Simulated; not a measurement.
# Simulated STM of CS2 on Cu(100), top site, part 2 of 3

Wanted: filled- and empty-state images of CS2 on Cu(100), top site.

Plane-wave DFT, PBE-D3(BJ), built-in PAW (the session's first sound run).

So far, work function, upper face (eV): step 2 (relaxation) 4.82.

## (3) Band densities for the images

This step: plane-wave DFT, PBE-D3(BJ), built-in PAW; Tersoff-Hamann images.

In the Tersoff-Hamann model the current follows the density of the states between the Fermi level and the bias, at the tip's place. That density is a faint tail, so the mesh is dense, empty bands are added and converged tightly, and narrow windows give the spectrum.

input.yaml

```yaml
crystal:
  lattice:
    - [7.6579664403, 0.0, 0.0]
    - [0.0, 7.6579664403, 0.0]
    - [0.0, 0.0, 23.51]
  atoms:
    - { symbol: Cu, position: [0.0, 0.0, 0.3615482773] }
    - { symbol: Cu, position: [0.0, 0.33333333, 0.3615482773] }
    - { symbol: Cu, position: [0.0, 0.66666667, 0.3615482773] }
    - { symbol: Cu, position: [0.33333333, 0.0, 0.3615482773] }
    - { symbol: Cu, position: [0.33333333, 0.33333333, 0.3615482773] }
    - { symbol: Cu, position: [0.33333333, 0.66666667, 0.3615482773] }
    - { symbol: Cu, position: [0.66666667, 0.0, 0.3615482773] }
    - { symbol: Cu, position: [0.66666667, 0.33333333, 0.3615482773] }
    - { symbol: Cu, position: [0.66666667, 0.66666667, 0.3615482773] }
    - { symbol: Cu, position: [0.1668959453, 0.1701677591, 0.4352257192] }
    - { symbol: Cu, position: [0.1619235938, 0.5, 0.4385776627] }
    - { symbol: Cu, position: [0.1668959453, 0.8298322409, 0.4352257192] }
    - { symbol: Cu, position: [0.5, 0.1680650427, 0.4358112766] }
    - { symbol: Cu, position: [0.5, 0.5, 0.4358870578] }
    - { symbol: Cu, position: [0.5, 0.8319349573, 0.4358112766] }
    - { symbol: Cu, position: [0.8331040547, 0.1701677591, 0.4352257192] }
    - { symbol: Cu, position: [0.8380764062, 0.5, 0.4385776627] }
    - { symbol: Cu, position: [0.8331040547, 0.8298322409, 0.4352257192] }
    - { symbol: Cu, position: [0.0, 0.0, 0.5051741651] }
    - { symbol: Cu, position: [0.0, 0.333137514, 0.5185507717] }
    - { symbol: Cu, position: [0.0, 0.666862486, 0.5185507717] }
    - { symbol: Cu, position: [0.3356316835, 0.0, 0.5088395357] }
    - { symbol: Cu, position: [0.335582546, 0.3343742469, 0.5107939075] }
    - { symbol: Cu, position: [0.335582546, 0.6656257531, 0.5107939075] }
    - { symbol: Cu, position: [0.6643683165, 0.0, 0.5088395357] }
    - { symbol: Cu, position: [0.664417454, 0.3343742469, 0.5107939075] }
    - { symbol: Cu, position: [0.664417454, 0.6656257531, 0.5107939075] }
    - { symbol: S, position: [0.0, 0.2044226407, 0.609617727] }
    - { symbol: C, position: [0.0, 0.0, 0.5859367434] }
    - { symbol: S, position: [1.0, 0.7955773593, 0.609617727] }
kpoints:
  mp_grid: { grid: [8, 8, 1] }
hamiltonian:
  xc: pbe
  dispersion: d3bj
scf:
  occupations: { method: fermi_dirac, width: 0.05 }
  convergence: { dr2_threshold: 1.0e-09 }
  n_extra_bands: 54
efield:
  axis: 3
  dipole_correction: true
  ramp_position: 0.97
  ramp_width: 0.06
output:
  band_densities:
    - { e_range: [-0.3, 0] }
    - { e_range: [-1.0, 0] }
    - { e_range: [-2.0, 0] }
    - { e_range: [0, 0.3] }
    - { e_range: [0, 1.0] }
    - { e_range: [0, 2.0] }
    - { e_range: [-2.0, -1.8] }
    - { e_range: [-1.8, -1.6] }
    - { e_range: [-1.6, -1.4] }
    - { e_range: [-1.4, -1.2] }
    - { e_range: [-1.2, -1.0] }
    - { e_range: [-1.0, -0.8] }
    - { e_range: [-0.8, -0.6] }
    - { e_range: [-0.6, -0.4] }
    - { e_range: [-0.4, -0.2] }
    - { e_range: [-0.2, 0.0] }
    - { e_range: [0.0, 0.2] }
    - { e_range: [0.2, 0.4] }
    - { e_range: [0.4, 0.6] }
    - { e_range: [0.6, 0.8] }
    - { e_range: [0.8, 1.0] }
    - { e_range: [1.0, 1.2] }
    - { e_range: [1.2, 1.4] }
    - { e_range: [1.4, 1.6] }
    - { e_range: [1.6, 1.8] }
    - { e_range: [1.8, 2.0] }
  band_residual_tolerance: 0.0001
  dos: { projected: true, e_range: [-5, 4] }
  write_potential: true
  write_density: true
  volumetric_format: npy
```

The run is started by

```console
dft run input.yaml --threads 4 --pin off --max-ram 12288MiB --backend cpu --events-out ev --progress --plain --runs-dir out
```

Numbers of over 12 decimals in the logs are rounded to 6 here.

Output:

```text
[...]
Crystal: 30 atoms, lattice volume = 1378.731 Å³
Basis set: ecut = 420 eV, 26971 PW (Γ)
Bands: 319, of which v1, the nominal top of the filled ones, is band 265 counted from 1 (264 counted from 0)
Symmetry: 4 space group operations
[...]
k-points: 25 of 64
[...]
SCF iter   1: F=—  HF=-180933.959784 eV  |F-HF|=—  |Δ(HF+E_count)|=         —  Δρ=4.29e-3  dr2=1.10e0  ethr=1.77e-3  p=-0.113 e·Å  D=-1.48e-2 V/Å  ΔV_dip=0.35 eV  dr2_dipole=2.30e-1  V_vac-E_F(+/−)=4.76/4.41 eV  ⟨swp⟩=9.3  Hψ=38713  notcnv=0  defer=545
[...]
SCF iter  20: F=-180933.876986 eV  HF=-180933.876986 eV  |F-HF|=7.28e-10  |Δ(HF+E_count)|=  5.82e-11  Δρ=9.11e-8  dr2=9.98e-11  ethr=1.00e-12  p=-0.076 e·Å  D=-9.97e-3 V/Å  ΔV_dip=0.23 eV  dr2_dipole=1.20e-12  V_vac-E_F(+/−)=4.82/4.59 eV  ⟨swp⟩=3.0  Hψ=18505  notcnv=0
SCF 1 converged in 20 iterations: F = -180933.876986 eV  dr2 = 9.98e-11
[...]
WARN: The input density's exchange-correlation potential varies sharply where the density is thin. Do not read a vacuum level from v_tot or v_xc, or from such a field of the output density. On a cell that repeats whose density bears no net charge and no dipole along the vacuum's axis use v_es (v_loc + v_h of the components); under efield.dipole_correction with no amplitude use v_es + v_field, which holds any external [...]
SCF converged after 20 iterations
an eigenvalue changed by more than its tolerance at an iteration that met the thresholds in force, so the SCF went on 2 times: the last check was not made
the last check of whether an eigenvalue changes by more than its tolerance under the output density was not made (no_room)
Free energy (F): -180933.876986 eV
[...]
Internal energy: -180933.763332 eV  (E = F + TS)
E sigma→0 (E₀):  -180933.820159 eV
Entropy (-TS):   -0.113655 eV (-3.788 meV/atom)
Fermi energy:    0.702481 eV
Dipole field:    D = -0.009972 V/Å  (p = -0.075981 e·Å, saw-weighted, corrected)
Work function:   Φ+ = 4.8217 eV   Φ− = 4.5873 eV
[...]
--- Band table (eV; the first three rows and the last of 25) ---
  k-point 0: bands = [... 261 lower, -0.3242, -0.3190, -0.1490, 0.1305, 0.3960, 0.6098, 1.4522, 1.9092, ... 50 higher]
  k-point 1: bands = [... 261 lower, -0.4636, -0.1240, 0.1486, 0.1664, 0.4637, 0.7350, 1.2730, 1.4828, ... 50 higher]
  k-point 2: bands = [... 261 lower, -0.2693, -0.0770, 0.5470, 0.6056, 0.6904, 0.9636, 0.9833, 1.1073, ... 50 higher]
  k-point 24: bands = [... 261 lower, 1.0424, 1.0654, 1.1119, 1.1267, 1.1395, 1.1549, 1.1923, 1.3923, ... 50 higher]
--- Band densities, each state counted as filled ---
  window                                       electrons  max residual (eV)  cut levels
  e_range: [-0.3, 0]                            3.750000             1.3e-6           0
  e_range: [-1, 0]                             10.375000             1.3e-6           0
  e_range: [-2, 0]                             97.062500             1.3e-6           0
  e_range: [0, 0.3]                             3.656250             7.6e-6           0
  e_range: [0, 1]                               9.843750             2.7e-5           0
  e_range: [0, 2]                              19.750000             2.7e-5           0
  e_range: [-2, -1.8]                          29.500000             7.3e-7           0
  e_range: [-1.8, -1.6]                        22.718750             5.8e-7           0
  e_range: [-1.6, -1.4]                        24.343750             5.5e-7           0
  e_range: [-1.4, -1.2]                         7.250000             5.1e-7           0
  e_range: [-1.2, -1]                           2.875000             5.2e-7           0
  e_range: [-1, -0.8]                           1.937500             4.2e-7           0
  e_range: [-0.8, -0.6]                         2.500000             3.9e-7           0
  e_range: [-0.6, -0.4]                         1.656250             1.1e-6           0
  e_range: [-0.4, -0.2]                         1.593750             1.2e-6           0
  e_range: [-0.2, 0]                            2.687500             1.3e-6           0
  e_range: [0, 0.2]                             2.531250             7.6e-6           0
  e_range: [0.2, 0.4]                           1.687500             6.4e-6           0
  e_range: [0.4, 0.6]                           1.687500             2.7e-5           0
  e_range: [0.6, 0.8]                           2.031250             1.7e-5           0
  e_range: [0.8, 1]                             1.906250             2.0e-5           0
  e_range: [1, 1.2]                             1.718750             1.6e-5           0
  e_range: [1.2, 1.4]                           2.500000             1.2e-5           0
  e_range: [1.4, 1.6]                           2.000000             1.9e-5           0
  e_range: [1.6, 1.8]                           1.843750             7.3e-6           0
  e_range: [1.8, 2]                             1.843750             2.5e-6           0
```

Wall time 11 min (4 threads of Intel Xeon Platinum 8488C (Sapphire Rapids), shared host); peak memory 11 GiB.

In the SCF lines HF is the Harris–Foulkes energy and dr2 the Hartree energy of the density residual, in eV; the loop may stop once dr2 is under the threshold and the program's other checks hold. Hψ counts applications of the Hamiltonian.

This step gave:

- energy at zero smearing: -180933.8202 eV
- work function, upper face: 4.822 eV
- work function, lower face: 4.587 eV
- dipole along the normal: -0.07598 e·Å
- decay constant at -0.3 V: 1.186 Å⁻¹
- decay constant at -1 V: 1.221 Å⁻¹
- decay constant at -2 V: 1.258 Å⁻¹
- decay constant at +0.3 V: 1.190 Å⁻¹
- decay constant at +1 V: 1.170 Å⁻¹
- decay constant at +2 V: 1.079 Å⁻¹
- step between the vacuum levels: 0.2344 eV

Tip height over the top atom over a1 and a2. Constant current at the density 5.155e-06 e/Å^3, sample bias +1 V.

Ten even steps from '_' (2.75 Å) to '@' (4.44 Å):
```
@@@@@@@@%%%%##****==--::........::--==****##%%%%@@@@@@
@@@@@@@@@@%%####**++--::........::--++**####%%@@@@@@@@
@@@@@@@@@@%%####**++--::........::--++**####%%@@@@@@@@
@@@@@@@@@@%%####**++==::........::==++**####%%@@@@@@@@
@@@@@@@@@@%%####**++==::........::==++**####%%@@@@@@@@
@@@@@@@@@@%%####**++--::........::--++**####%%@@@@@@@@
@@@@@@@@%%%%##****==--::........::--==****##%%%%@@@@@@
@@@@@@%%%%%%##**++==--::..____..::--==++**##%%%%%%@@@@
@@@@%%%%%%####**++==--::..____..::--==++**####%%%%%%@@
%%%%%%%%####**++==--::..________..::--==++**####%%%%%%
%%########****++==--::..________..::--==++****########
########****++==--::::..________..::::--==++****######
####******++++==--::..____________..::--==++++******##
####******++++==--::..____________..::--==++++******##
########****++==--::::..________..::::--==++****######
%%########****++==--::..________..::--==++****########
%%%%%%%%####**++==--::..________..::--==++**####%%%%%%
@@@@%%%%%%####**++==--::..____..::--==++**####%%%%%%@@
@@@@@@%%%%%%##**++==--::..____..::--==++**##%%%%%%@@@@
@@@@@@@@%%%%##****==--::........::--==****##%%%%@@@@@@
@@@@@@@@@@%%####**++--::........::--++**####%%@@@@@@@@
@@@@@@@@@@%%####**++==::........::==++**####%%@@@@@@@@
@@@@@@@@@@%%####**++==::........::==++**####%%@@@@@@@@
@@@@@@@@@@%%####**++--::........::--++**####%%@@@@@@@@
@@@@@@@@@@%%####**++--::........::--++**####%%@@@@@@@@
@@@@@@@@%%%%##****==--::........::--==****##%%%%@@@@@@
@@@@@@@@%%%%##****==--::........::--==****##%%%%@@@@@@
```
Columns: a1 from 0 to 0.963; rows upwards: a2 from 0 to 0.963.

Tip height over the top atom over a1 and a2. Constant current at the density 1.067e-05 e/Å^3, sample bias +2 V.

Values in Å, 12 rows by 16 columns, each cell a mean:
```
4.29 4.26 4.20 4.09 3.94 3.76 3.55 3.40 3.36 3.45 3.64 3.83 4.01 4.14 4.23 4.28
4.32 4.30 4.24 4.13 3.98 3.80 3.59 3.43 3.39 3.48 3.68 3.87 4.04 4.18 4.26 4.31
4.32 4.30 4.24 4.13 3.99 3.81 3.61 3.46 3.42 3.51 3.70 3.89 4.05 4.19 4.27 4.31
4.27 4.24 4.19 4.08 3.95 3.78 3.59 3.46 3.42 3.50 3.67 3.85 4.01 4.13 4.21 4.26
4.15 4.12 4.07 3.98 3.85 3.71 3.55 3.43 3.41 3.47 3.61 3.77 3.91 4.02 4.10 4.14
4.05 4.03 3.98 3.90 3.79 3.65 3.51 3.42 3.39 3.45 3.57 3.71 3.83 3.94 4.01 4.04
4.08 4.06 4.01 3.93 3.81 3.67 3.52 3.42 3.40 3.46 3.58 3.73 3.86 3.97 4.04 4.07
4.20 4.18 4.13 4.03 3.90 3.74 3.57 3.45 3.42 3.49 3.64 3.80 3.95 4.08 4.15 4.19
4.30 4.28 4.22 4.11 3.97 3.80 3.61 3.46 3.42 3.51 3.69 3.87 4.04 4.17 4.24 4.29
4.33 4.30 4.25 4.14 3.99 3.81 3.60 3.45 3.41 3.50 3.69 3.88 4.05 4.19 4.27 4.32
4.31 4.28 4.22 4.11 3.96 3.78 3.57 3.41 3.37 3.47 3.66 3.85 4.03 4.17 4.25 4.30
4.28 4.25 4.19 4.08 3.93 3.74 3.54 3.39 3.35 3.44 3.62 3.82 3.99 4.13 4.22 4.27
```
Columns: a1 from 0 to 0.963; rows upwards: a2 from 0 to 0.963.

Tip height over the top atom over a1 and a2. Constant current at the density 2.209e-06 e/Å^3, sample bias -0.3 V.

Ten even steps from '0' (2.84 Å) to '9' (4.44 Å):
```
999988765432111123456788999
999988765432111123456788999
999988765432111123456788999
999998765432111123456789999
999988765432111123456788999
999988765432111123456788999
999988765432100123456788999
999887765421100112456778899
998887654321000012345678889
888877654321000012345677888
887776543210000001234567778
777766543210000001234566777
777665543210000001234556677
777665543210000001234556677
777766543210000001234566777
887776543210000001234567778
888877654321000012345677888
998887654321000012345678889
999887765421100112456778899
999988765432100123456788999
999988765432111123456788999
999988765432111123456788999
999998765432111123456789999
999988765432111123456788999
999988765432111123456788999
999988765432111123456788999
999988765432111123456788999
```
Columns: a1 from 0 to 0.963; rows upwards: a2 from 0 to 0.963.

Tip height over the top atom over a1 and a2. Constant current at the density 4.009e-06 e/Å^3, sample bias -2 V.

Values in Å, 12 rows by 16 columns, each cell a mean:
```
4.41 4.36 4.27 4.10 3.87 3.59 3.25 3.00 2.94 3.08 3.40 3.71 3.97 4.18 4.31 4.39
4.43 4.39 4.30 4.13 3.91 3.64 3.30 3.03 2.95 3.12 3.44 3.75 4.01 4.21 4.34 4.41
4.41 4.37 4.28 4.12 3.90 3.63 3.29 3.02 2.95 3.11 3.43 3.74 4.00 4.20 4.32 4.40
4.32 4.28 4.19 4.03 3.80 3.53 3.20 2.95 2.89 3.03 3.34 3.64 3.90 4.11 4.23 4.31
4.15 4.11 4.01 3.84 3.61 3.33 3.04 2.86 2.82 2.91 3.16 3.44 3.71 3.92 4.06 4.13
4.01 3.96 3.86 3.68 3.45 3.18 2.93 2.80 2.77 2.84 3.03 3.29 3.55 3.77 3.91 3.99
4.06 4.01 3.91 3.74 3.50 3.24 2.97 2.82 2.79 2.86 3.07 3.34 3.60 3.82 3.96 4.04
4.23 4.19 4.10 3.93 3.70 3.42 3.11 2.90 2.85 2.97 3.24 3.54 3.80 4.01 4.14 4.21
4.37 4.33 4.24 4.08 3.86 3.58 3.25 2.99 2.92 3.08 3.39 3.70 3.96 4.16 4.28 4.36
4.43 4.39 4.30 4.14 3.92 3.64 3.30 3.03 2.96 3.12 3.45 3.75 4.01 4.22 4.34 4.41
4.42 4.38 4.29 4.12 3.90 3.62 3.28 3.02 2.95 3.10 3.42 3.73 4.00 4.20 4.33 4.40
4.40 4.35 4.26 4.09 3.86 3.57 3.24 2.99 2.93 3.07 3.38 3.69 3.96 4.17 4.30 4.38
```
Columns: a1 from 0 to 0.963; rows upwards: a2 from 0 to 0.963.

Density over a1 and a2. Constant height 4 Å over the top atom, sample bias +2 V.

Ten even steps from '0' (0.34 × 1e-5 e/Å³) to '9' (2.38 × 1e-5 e/Å³):
```
877654322100000000122345677
887765432100000000123456778
988765432100000000123456788
998875432110000001123457889
999876432110000001123467899
999876432110000001123467899
998765432110000001123456789
887765432110000001123456778
776654322100000000122345667
665544321100000000112344556
554443221100000000112234445
444332211000000000011223344
433332211000000000011223333
433332211000000000011223333
444332211000000000011223344
554443221100000000112234445
665544321100000000112344556
776654322100000000122345667
887765432110000001123456778
998765432110000001123456789
999876432110000001123467899
999876432110000001123467899
998875432110000001123457889
988765432100000000123456788
887765432100000000123456778
877654322100000000122345677
777654322100000000122345677
```
Columns: a1 from 0 to 0.963; rows upwards: a2 from 0 to 0.963.

Local density of states 4 A over the top atom against energy, zero at the Fermi level; values in e/(Å³ eV):

```tsv
energy (eV)	mean over the cell	over S (atom 28)	over C (atom 29)
-1.90	5.5e-7	2.0e-6	1.2e-6
-1.70	8.6e-7	2.6e-6	1.9e-6
-1.50	5.7e-7	1.7e-6	1.3e-6
-1.30	1.1e-6	4.3e-6	3.6e-6
-1.10	9.0e-7	3.4e-6	2.9e-6
-0.90	9.8e-7	3.6e-6	2.9e-6
-0.70	2.4e-6	8.8e-6	6.2e-6
-0.50	1.2e-6	4.6e-6	3.6e-6
-0.30	2.7e-6	7.8e-6	7.0e-6
-0.10	8.7e-6	2.7e-5	2.4e-5
0.10	1.2e-5	3.9e-5	3.5e-5
0.30	4.5e-6	1.4e-5	1.2e-5
0.50	4.4e-6	1.4e-5	1.1e-5
0.70	2.5e-6	6.4e-6	6.4e-6
0.90	2.7e-6	4.7e-6	3.9e-6
1.10	2.5e-6	3.8e-6	2.7e-6
1.30	5.6e-6	5.9e-6	3.8e-6
1.50	4.4e-6	6.4e-6	4.0e-6
1.70	6.4e-6	1.1e-5	6.7e-6
1.90	8.7e-6	1.4e-5	1.2e-5
```

States from -2 to 0 eV. Planar mean of the window's density against height over the top atom:

```tsv
height over the top atom (Å)	planar mean of the window's density (e/Å³)
1.50	0.00227
1.75	0.00120
2.00	6.3e-4
2.25	3.4e-4
2.50	1.8e-4
2.75	9.4e-5
3.00	5.0e-5
3.25	2.7e-5
3.50	1.4e-5
3.75	7.5e-6
4.00	4.0e-6
4.25	2.1e-6
4.50	1.1e-6
4.75	6.1e-7
5.00	3.3e-7
5.25	1.8e-7
5.50	9.6e-8
5.75	5.2e-8
6.00	2.8e-8
6.25	1.5e-8
6.50	8.4e-9
6.75	4.6e-9
7.00	2.6e-9
7.25	1.5e-9
```

Projected DOS per atom over height of the atomic layer and energy from the Fermi level. Layers: Cu9 Cu9 Cu9 C S2 from below.

Values in states/eV, 22 rows by 5 columns, each cell a mean:
```
0.27 0.15 0.16 0.26 0.21
0.17 0.09 0.13 0.14 0.11
0.08 0.07 0.11 0.10 0.07
0.10 0.10 0.12 0.14 0.09
0.12 0.13 0.14 0.22 0.14
0.14 0.18 0.15 0.33 0.18
0.18 0.20 0.18 0.93 0.45
0.20 0.24 0.20 0.72 0.39
0.20 0.21 0.20 0.39 0.28
0.28 0.31 0.31 0.58 0.52
0.28 0.23 0.29 0.25 0.31
0.34 0.30 0.35 0.12 0.31
0.83 0.47 0.71 0.07 0.37
4.73 3.37 3.71 0.11 0.79
5.75 3.23 5.19 0.16 0.58
4.29 2.20 3.72 0.16 0.54
3.33 3.70 3.69 0.11 0.89
2.20 2.12 2.73 0.10 0.99
1.40 2.36 1.58 0.08 0.63
1.24 3.47 1.52 0.13 0.38
0.78 2.22 1.02 0.14 0.34
0.47 0.97 0.58 0.33 0.31
```
Columns: height of the atomic layer (Å) from 8.5 to 14.3 (not evenly spaced); rows upwards: energy from the Fermi level (eV) from -4.97 to 3.92.

Band density in the cb plane at fractional x = 0.000, with atoms of Cu and S and C within 0.2 Å of it.

Ten steps, logarithmic in the rise over the least value, from '0' (0.00 Å⁻³) to '9' (0.27 Å⁻³), each cell a mean:
```
00000112366311123578646755421000000000000000
00000112233211122245434423322110000000000000
00000112222211122233321244344210000000000000
00000112222211112222211464255321000000000000
00000122232211112223322564365421000000000000
00000123355211112225652454354320000000000000
00000123588411112359973232233210000000000000
00000122477311112368852211011100000000000000
00000012233111112234432110000000000000000000
00000011111111111222332100000000000000000000
00000011111111111122222100000000000000000000
00000011222111112223332110000000000000000000
00000112355211112356642110000000000000000000
00000123588411112369962221122110000000000000
00000123477311112247862343244210000000000000
00000122333211112224432464365321000000000000
00000112222211112222212564265421000000000000
00000112222211112222211354254320000000000000
00000112222211122234332234333210000000000000
00000112355211122367535634421100000000000000
00000112488411123699747876521000000000000000
```
Columns run along c (16.0 Å, from fractional 0.21 to 0.89 of the cell), rows up along b (7.7 Å). Atoms in or near the plane, at fractional coordinates: Cu at (0.36, 0.00), Cu at (0.36, 0.33), Cu at (0.36, 0.67), Cu at (0.51, 0.00), Cu at (0.52, 0.33), Cu at (0.52, 0.67), S at (0.61, 0.20), C at (0.59, 0.00), S at (0.61, 0.80).

Band density in the cb plane at fractional x = 0.000, with atoms of Cu and S and C within 0.2 Å of it.

Ten steps, logarithmic in the rise over the least value, from '0' (0.00 × 1e-1 Å⁻³) to '9' (8.62 × 1e-1 Å⁻³), each cell a mean:
```
00012367511112368634544321000000000000000000
00012233211111134422322322100000000000000000
00011222111111122211133233210000000000000000
00011222111111111111344155320000000000000000
00012222211111112221354155320000000000000000
00012356311111225653244234210000000000000000
00112478621111248984122122100000000000000000
00012367511112357862111000000000000000000000
00012233211111234442110000000000000000000000
00011222111111122232110000000000000000000000
00011222111111122222110000000000000000000000
00012222211111222332110000000000000000000000
00012356311111246652110000000000000000000000
00112478621112358973121111100000000000000000
00012367521111236874233233210000000000000000
00012234211111113432354244310000000000000000
00012222111111111111354155320000000000000000
00011222111111122210243244310000000000000000
00012222211111123321222232210000000000000000
00012356311111246533433321100000000000000000
00012478621112479744665420000000000000000000
```
Columns run along c (16.0 Å, from fractional 0.26 to 0.94 of the cell), rows up along b (7.7 Å). Atoms in or near the plane, at fractional coordinates: Cu at (0.36, 0.00), Cu at (0.36, 0.33), Cu at (0.36, 0.67), Cu at (0.51, 0.00), Cu at (0.52, 0.33), Cu at (0.52, 0.67), S at (0.61, 0.20), C at (0.59, 0.00), S at (0.61, 0.80).

(Part 2 of 3 ends here.)

[Logs are printed without paths, hosts, clocks, repeated set-up lines and the standing remarks that a program may print on its own settings, such as how far it seeks lower states.]

[Hosts, paths, dates, database ids (printed as entryN), source tags and the programs' standing remarks are cut or masked in the printed files.]
